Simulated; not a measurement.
# Li2O (111) on Al(111): work function and capacitance, part 3 of 7

Aim: how a film of Li2O (111) changes the work function of Al(111), and how thick it looks to a field.

Plane-wave DFT, PBE-D3(BJ), built-in PAW.

So far, work function, upper face (eV): step 2 (the bare metal) 4.06; step 3 (25 atoms, units 1) 2.96.

### Step 5. Single point, 25 atoms, units 1, field -0.1 V/Å

input.yaml reads:

```yaml
crystal:
  lattice:
    - [5.6583213037, 7.0e-10, 0.0]
    - [-2.8291606525, 4.9002499914, 0.0]
    - [0.0, 0.0, 28.5086761203]
  atoms:
    - { symbol: Al, position: [0.0, 0.0, 0.3156933686] }
    - { symbol: Al, position: [0.0, 0.5, 0.3156933686] }
    - { symbol: Al, position: [0.5, 0.0, 0.3156933686] }
    - { symbol: Al, position: [0.5, 0.5, 0.3156933686] }
    - { symbol: Al, position: [0.3333333333, 0.1666666667, 0.3985149042] }
    - { symbol: Al, position: [0.3333333333, 0.6666666667, 0.3985149042] }
    - { symbol: Al, position: [0.8333333333, 0.1666666667, 0.3985149042] }
    - { symbol: Al, position: [0.8333333333, 0.6666666667, 0.3985149042] }
    - { symbol: Al, position: [0.1666666667, 0.3333333333, 0.4785902966] }
    - { symbol: Al, position: [0.1629161861, 0.8318006242, 0.4778720103] }
    - { symbol: Al, position: [0.6688844381, 0.3370838139, 0.4778720103] }
    - { symbol: Al, position: [0.6681993758, 0.8311155619, 0.4778720103] }
    - { symbol: Al, position: [-0.0051711163, 0.0002053495, 0.561078178] }
    - { symbol: Al, position: [0.0053764658, 0.5051711163, 0.561078178] }
    - { symbol: Al, position: [0.5, 0.0, 0.5543929702] }
    - { symbol: Al, position: [0.4997946505, 0.4946235342, 0.561078178] }
    - { symbol: Li, position: [0.1666666667, 0.3333333333, 0.6501075592] }
    - { symbol: Li, position: [0.5, 0.0, 0.6510348652] }
    - { symbol: Li, position: [0.8333333333, 0.6666666667, 0.6500180403] }
    - { symbol: O, position: [0.1653795454, 0.6655401226, 0.673774778] }
    - { symbol: O, position: [0.5001605771, 0.3346204546, 0.673774778] }
    - { symbol: O, position: [0.8344598774, -0.0001605771, 0.673774778] }
    - { symbol: Li, position: [0.1650960822, -0.0001709525, 0.6945348555] }
    - { symbol: Li, position: [0.5001709525, 0.6652670347, 0.6945348555] }
    - { symbol: Li, position: [0.8347329653, 0.3349039178, 0.6945348555] }
kpoints:
  mp_grid: { grid: [6, 6, 1] }
hamiltonian:
  xc: pbe
  dispersion: d3bj
scf:
  occupations: { method: fermi_dirac, width: 0.1 }
  convergence: { dr2_threshold: 1.0e-10 }
efield:
  axis: 3
  dipole_correction: true
  ramp_position: 0.97
  ramp_width: 0.06
  amplitude: -0.1
output:
  write_potential: true
  write_density: true
  volumetric_format: npy
```

Run with:

```bash
dft run input.yaml --threads 4 --pin off --max-ram 8192MiB --backend cpu --events-out ev --progress --plain --runs-dir out
```

Numbers of over 12 decimals in the logs are rounded to 6 here.

The program printed:

```text
[...]
Crystal: 25 atoms, lattice volume = 790.465 Å³
Basis set: ecut = 420 eV, 15479 PW (Γ)
Bands: 67, of which v1, the nominal top of the filled ones, is band 42 counted from 1 (41 counted from 0)
Symmetry: 3 space group operations
[...]
k-points: 8 of 36 (time reversal used)
[...]
SCF iter   1: F=—  HF=-11555.635900 eV  |F-HF|=—  |Δ(HF+E_count)|=         —  Δρ=5.72e-2  dr2=7.09e1  ethr=3.10e-3  p=-0.216 e·Å  D=-4.93e-2 V/Å  ΔV_dip=1.41 eV  dr2_dipole=1.60e1  V_vac-E_F(+/−)=6.39/7.62 eV  ⟨swp⟩=12.0  Hψ=3352  notcnv=0  defer=18
[...]
SCF iter  16: F=-11541.069434 eV  HF=-11541.069434 eV  |F-HF|=4.73e-11  |Δ(HF+E_count)|=  1.62e-10  Δρ=7.90e-8  dr2=8.95e-11  ethr=1.00e-12  p=-0.042 e·Å  D=-9.53e-3 V/Å  ΔV_dip=0.27 eV  dr2_dipole=1.34e-12  V_vac-E_F(+/−)=2.24/4.60 eV  ⟨swp⟩=25.6  Hψ=3981  notcnv=0
SCF 1 converged in 16 iterations: F = -11541.069434 eV  dr2 = 8.95e-11
[...]
SCF converged after 16 iterations
Free energy (F): -11541.069434 eV
[...]
Internal energy: -11540.822955 eV  (E = F + TS)
E sigma→0 (E₀):  -11540.946194 eV
Entropy (-TS):   -0.246479 eV (-9.859 meV/atom)
Fermi energy:    1.097020 eV
Dipole field:    D = -0.009527 V/Å  (p = -0.041616 e·Å, saw-weighted, corrected)
Work function:   not extracted (applied field tilts the vacuum); planar V_es + V_field profile in the machine report
[...]
--- Band table (eV; the first three rows and the last of 8) ---
  k-point 0: bands = [... 38 lower, -0.5138, -0.1872, -0.1872, 0.6701, 0.9211, 1.0504, 1.0647, 1.0647, ... 21 higher]
  k-point 1: bands = [... 38 lower, -0.2526, -0.0835, -0.0218, 0.3482, 0.4910, 0.8292, 0.9401, 1.5906, ... 21 higher]
  k-point 2: bands = [... 38 lower, 0.1844, 0.2358, 0.7523, 1.2571, 1.3565, 1.3725, 1.7895, 1.9085, ... 21 higher]
  k-point 7: bands = [... 38 lower, -0.1834, 0.4163, 0.4315, 1.5126, 2.2439, 2.2950, 2.3715, 2.9733, ... 21 higher]
```

Run time: 54 s. Hardware: 4 threads of Arm Neoverse N1, shared host; peak memory 1.6 GiB; 3.3 min of CPU time.

Numbers from this step:

```
energy at zero smearing : -11540.9462 eV
dipole along the normal : -0.04162 e·Å
```

The dipole is -0.0416 e·Å.

### Step 6. Relaxing in the field, 25 atoms, units 1, field 0.1 V/Å

Now the atoms may follow the field. A weak field makes forces of meV/Å to tens of meV/Å, so the force tolerance is set well below the usual one.

input.yaml, as its differences from that of step 5:

```diff
@@ -44,3 +44,7 @@
   ramp_width: 0.06
-  amplitude: -0.1
+  amplitude: 0.1
+relax:
+  f_tol: 0.001
+  max_steps: 60
+  constraints: [{ sites: [0, 1, 2, 3, 4, 5, 6, 7] }]
 output:
```

The program printed:

```text
[...]
Crystal: 25 atoms, lattice volume = 790.465 Å³
Basis set: ecut = 420 eV, 15479 PW (Γ), exchange–correlation on 80×80×384 points (8 copies of the dense FFT grid, shifted against one another)
Bands: 67, of which v1, the nominal top of the filled ones, is band 42 counted from 1 (41 counted from 0)
Symmetry: 3 space group operations
[...]
k-points: 8 of 36 (time reversal used)
[...]
SCF iter   1: F=—  HF=-11555.662658 eV  |F-HF|=—  |Δ(HF+E_count)|=         —  Δρ=5.72e-2  dr2=7.11e1  ethr=3.10e-3  p=0.215 e·Å  D=4.93e-2 V/Å  ΔV_dip=-1.41 eV  dr2_dipole=1.66e1  V_vac-E_F(+/−)=7.59/6.38 eV  ⟨swp⟩=11.8  Hψ=3390  notcnv=0  defer=14
[...]
SCF iter  15: F=-11541.100916 eV  HF=-11541.100916 eV  |F-HF|=4.00e-11  |Δ(HF+E_count)|=   1.76e-9  Δρ=4.45e-8  dr2=3.67e-11  ethr=1.00e-12  p=0.362 e·Å  D=8.28e-2 V/Å  ΔV_dip=-2.36 eV  dr2_dipole=5.31e-12  V_vac-E_F(+/−)=3.63/3.37 eV  ⟨swp⟩=6.0  Hψ=2866  notcnv=0
SCF 1 converged in 15 iterations: F = -11541.100916 eV  dr2 = 3.67e-11
[...]
relax step   1: F+E_penalty+E_count = -11541.10091614 eV  Δ(F+E_penalty+E_count) = +0.000e0 eV  max|allowed force component| = 3.972e-2 eV/Å  Δτ_max = 0.0000 Å  (15 SCF iters, accepted)
[...]
SCF iter   8: F=-11541.101273 eV  HF=-11541.101273 eV  |F-HF|=2.71e-10  |Δ(HF+E_count)|=   3.65e-9  Δρ=4.91e-8  dr2=4.73e-11  ethr=1.00e-12  p=0.368 e·Å  D=8.43e-2 V/Å  ΔV_dip=-2.40 eV  dr2_dipole=9.33e-14  V_vac-E_F(+/−)=3.58/3.37 eV  ⟨swp⟩=6.4  Hψ=2913  notcnv=0
SCF 2 converged in 8 iterations: F = -11541.101273 eV  dr2 = 4.73e-11
relax step   2: F+E_penalty+E_count = -11541.10127277 eV  Δ(F+E_penalty+E_count) = -3.566e-4 eV  max|allowed force component| = 1.046e-2 eV/Å  Δτ_max = 0.0101 Å  (8 SCF iters, accepted)
SCF iter   1: F=—  HF=-11541.101290 eV  |F-HF|=—  |Δ(HF+E_count)|=         —  Δρ=4.29e-5  dr2=1.79e-4  ethr=3.66e-6  p=0.368 e·Å  D=8.43e-2 V/Å  ΔV_dip=-2.40 eV  dr2_dipole=4.31e-5  V_vac-E_F(+/−)=3.58/3.37 eV  ⟨swp⟩=3.6  Hψ=931  notcnv=0  defer=57
[...]
SCF iter   7: F=-11541.101323 eV  HF=-11541.101323 eV  |F-HF|=1.40e-10  |Δ(HF+E_count)|=   8.54e-9  Δρ=6.03e-8  dr2=7.14e-11  ethr=1.00e-12  p=0.370 e·Å  D=8.46e-2 V/Å  ΔV_dip=-2.41 eV  dr2_dipole=1.77e-15  V_vac-E_F(+/−)=3.57/3.37 eV  ⟨swp⟩=6.1  Hψ=2894  notcnv=0
SCF 3 converged in 7 iterations: F = -11541.101323 eV  dr2 = 7.14e-11
relax step   3: F+E_penalty+E_count = -11541.10132261 eV  Δ(F+E_penalty+E_count) = -4.984e-5 eV  max|allowed force component| = 1.515e-3 eV/Å  Δτ_max = 0.0020 Å  (7 SCF iters, accepted)
[...]
relax step   4: F+E_penalty+E_count = -11541.10132324 eV  Δ(F+E_penalty+E_count) = -6.297e-7 eV  max|allowed force component| = 1.009e-3 eV/Å  Δτ_max = 0.0002 Å  (6 SCF iters, accepted)
SCF iter   1: F=—  HF=-11541.101278 eV  |F-HF|=—  |Δ(HF+E_count)|=         —  Δρ=5.50e-6  dr2=5.91e-7  ethr=1.61e-8  p=0.370 e·Å  D=8.46e-2 V/Å  ΔV_dip=-2.41 eV  dr2_dipole=2.32e-8  V_vac-E_F(+/−)=3.57/3.37 eV  ⟨swp⟩=2.1  Hψ=962  notcnv=0  defer=57
[...]
SCF iter   6: F=-11541.101324 eV  HF=-11541.101324 eV  |F-HF|=1.00e-10  |Δ(HF+E_count)|=  3.09e-10  Δρ=4.47e-8  dr2=1.52e-11  ethr=1.00e-12  p=0.370 e·Å  D=8.46e-2 V/Å  ΔV_dip=-2.41 eV  dr2_dipole=1.50e-13  V_vac-E_F(+/−)=3.57/3.37 eV  ⟨swp⟩=6.1  Hψ=2649  notcnv=0
SCF 5 converged in 6 iterations: F = -11541.101324 eV  dr2 = 1.52e-11
relax step   5: F+E_penalty+E_count = -11541.10132350 eV  Δ(F+E_penalty+E_count) = -2.666e-7 eV  max|allowed force component| = 7.597e-4 eV/Å  Δτ_max = 0.0006 Å  (6 SCF iters, accepted)
[...]
SCF converged after 6 iterations
Free energy (F): -11541.101324 eV
[...]
Internal energy: -11540.854434 eV  (E = F + TS)
E sigma→0 (E₀):  -11540.977879 eV
Entropy (-TS):   -0.246890 eV (-9.876 meV/atom)
Fermi energy:    1.059930 eV
Dipole field:    D = 0.084631 V/Å  (p = 0.369702 e·Å, saw-weighted, corrected)
Work function:   not extracted (applied field tilts the vacuum); planar V_es + V_field profile in the machine report
[...]
--- Forces (eV/Å), atoms counted from 1 ---
  atom   1  Al    -0.00461414    -0.00595456     0.11862519
  atom   2  Al    -0.00284973     0.00697324     0.11862519
  atom   3  Al    -0.00000000    -0.00000000     0.10004006
  atom   4  Al     0.00746387    -0.00101869     0.11862519
  atom   5  Al     0.00428623     0.00817460    -0.09061656
  atom   6  Al    -0.00922252    -0.00037532    -0.09061656
  atom   7  Al     0.00493630    -0.00779928    -0.09061656
  atom   8  Al    -0.00000000    -0.00000000    -0.18409836
  atom   9  Al     0.00000000     0.00000000     0.00002913
  atom  10  Al     0.00001999     0.00001190    -0.00003888
  atom  11  Al     0.00000031    -0.00002326    -0.00003888
  atom  12  Al    -0.00002030     0.00001136    -0.00003888
  atom  13  Al    -0.00002080    -0.00000693     0.00001414
  atom  14  Al     0.00000440     0.00002147     0.00001414
  atom  15  Al     0.00000000     0.00000000     0.00007068
  atom  16  Al     0.00001640    -0.00001455     0.00001414
  atom  17  Li    -0.00000000     0.00000000    -0.00006596
  atom  18  Li    -0.00000000     0.00000000     0.00010981
  atom  19  Li    -0.00000000     0.00000000    -0.00006015
  atom  20  O     -0.00036819    -0.00066460    -0.00001279
  atom  21  O     -0.00039147     0.00065116    -0.00001279
  atom  22  O      0.00075965     0.00001344    -0.00001279
  atom  23  Li    -0.00021067     0.00000311     0.00001927
  atom  24  Li     0.00010264    -0.00018400     0.00001927
  atom  25  Li     0.00010803     0.00018089     0.00001927
  max |Σ_I F_I| component: 3.66e-6 eV/Å
--- Band table (eV; the first three rows and the last of 8) ---
  k-point 0: bands = [... 38 lower, -0.5212, -0.1835, -0.1835, 0.6335, 0.8813, 1.0106, 1.0282, 1.0282, ... 21 higher]
  k-point 1: bands = [... 38 lower, -0.2547, -0.1172, -0.0520, 0.3107, 0.4576, 0.7910, 0.9040, 1.5520, ... 21 higher]
  k-point 2: bands = [... 38 lower, 0.1532, 0.2049, 0.7176, 1.2162, 1.3195, 1.3364, 1.7532, 1.8694, ... 21 higher]
  k-point 7: bands = [... 38 lower, -0.2008, 0.3823, 0.3940, 1.4759, 2.2006, 2.2520, 2.3283, 2.9356, ... 21 higher]
--- Relaxed structure (5 steps of the walk, 5 accepted, 0 SCFs on fresh bases) ---
  F+E_penalty+E_count = -11541.10132350 eV   max|allowed force component| = 7.597e-4 eV/Å
  atoms:
    - { symbol: Al, position: [-3.277470887315468e-17, 2.1272769425247718e-17, 0.315693] }
    - { symbol: Al, position: [-5.551115123125783e-17, 0.500000, 0.315693] }
    - { symbol: Al, position: [0.500000, 2.1272769430094482e-17, 0.315693] }
    - { symbol: Al, position: [0.5, 0.500000, 0.315693] }
    - { symbol: Al, position: [0.333333, 0.166667, 0.398515] }
    - { symbol: Al, position: [0.333333, 0.666667, 0.398515] }
    - { symbol: Al, position: [0.833333, 0.166667, 0.398515] }
    - { symbol: Al, position: [0.833333, 0.666667, 0.398515] }
    - { symbol: Al, position: [0.166667, 0.333333, 0.478625] }
    - { symbol: Al, position: [0.162858, 0.831797, 0.477889] }
    - { symbol: Al, position: [0.668938, 0.337142, 0.477889] }
    - { symbol: Al, position: [0.668203, 0.831062, 0.477889] }
    - { symbol: Al, position: [-0.00542363, 0.000202865, 0.561167] }
    - { symbol: Al, position: [0.00562649, 0.505424, 0.561167] }
    - { symbol: Al, position: [0.500000, 2.1272769430094482e-17, 0.554353] }
    - { symbol: Al, position: [0.499797, 0.494374, 0.561167] }
    - { symbol: Li, position: [0.166667, 0.333333, 0.649955] }
    - { symbol: Li, position: [0.500000, 2.1272769430094482e-17, 0.650841] }
    - { symbol: Li, position: [0.833333, 0.666667, 0.649867] }
    - { symbol: O, position: [0.165363, 0.665527, 0.673429] }
    - { symbol: O, position: [0.500164, 0.334637, 0.673429] }
    - { symbol: O, position: [0.834473, -0.000164131, 0.673429] }
    - { symbol: Li, position: [0.165148, -0.000170495, 0.694406] }
    - { symbol: Li, position: [0.500170, 0.665319, 0.694406] }
    - { symbol: Li, position: [0.834681, 0.334852, 0.694406] }
```

The job ended after 1.7 min (4 threads; peak memory 1.5 GiB).

The steps of the relaxation:

```
step  energy less that of the first step (eV)  largest force component (eV/Å)
   1                                   0.0000                          0.0397
   2                                  -0.0004                          0.0105
   3                                  -0.0004                          0.0015
   4                                  -0.0004                          0.0010
   5                                  -0.0004                          0.0008
```

The run keeps the 3 symmetry operations that it works with, so distortions that break them were not tested.

The relaxed structure:

```xyz
25
Lattice="5.6583 0.0000 0.0000 -2.8292 4.9002 0.0000 0.0000 0.0000 28.5087" Properties=species:S:1:pos:R:3
Al    0.0000    0.0000    9.0000
Al   -1.4146    2.4501    9.0000
Al    2.8292    0.0000    9.0000
Al    1.4146    2.4501    9.0000
Al    1.4146    0.8167   11.3611
Al    0.0000    3.2668   11.3611
Al    4.2437    0.8167   11.3611
Al    2.8292    3.2668   11.3611
Al    0.0000    1.6334   13.6450
Al   -1.4318    4.0760   13.6240
Al    2.8312    1.6521   13.6240
Al    1.4297    4.0724   13.6240
Al   -0.0313    0.0010   15.9981
Al   -1.3981    2.4767   15.9981
Al    2.8292    0.0000   15.8039
Al    1.4294    2.4226   15.9981
Li    0.0000    1.6334   18.5293
Li    2.8292    0.0000   18.5546
Li    2.8292    3.2668   18.5268
O    -0.9472    3.2613   19.1986
O     1.8833    1.6398   19.1986
O     4.7222   -0.0008   19.1986
Li    0.9349   -0.0008   19.7966
Li    0.9478    3.2602   19.7966
Li    3.7755    1.6409   19.7966
```

This step gave:

```
energy at zero smearing : -11540.9779 eV
dipole along the normal : 0.3697 e·Å
```

The relaxation took 5 steps and lowered the energy by 4.1e-4 eV; the largest force on the free atoms ends at 7.6e-4 eV/Å.

The dipole is 0.370 e·Å.

(Part 3 of 7 ends here.)

[Logs are printed without paths, hosts, clocks, repeated set-up lines and the standing remarks that a program may print on its own settings, such as how far it seeks lower states.]

[Hosts, paths, dates, database ids (printed as entryN), source tags and the programs' standing remarks are cut or masked in the printed files.]

[Maps of the electrostatic potential energy from the program leave out the sawtooth potential of an applied field or a dipole correction, so their vacuum need not be flat; planar profiles and work functions include it.]
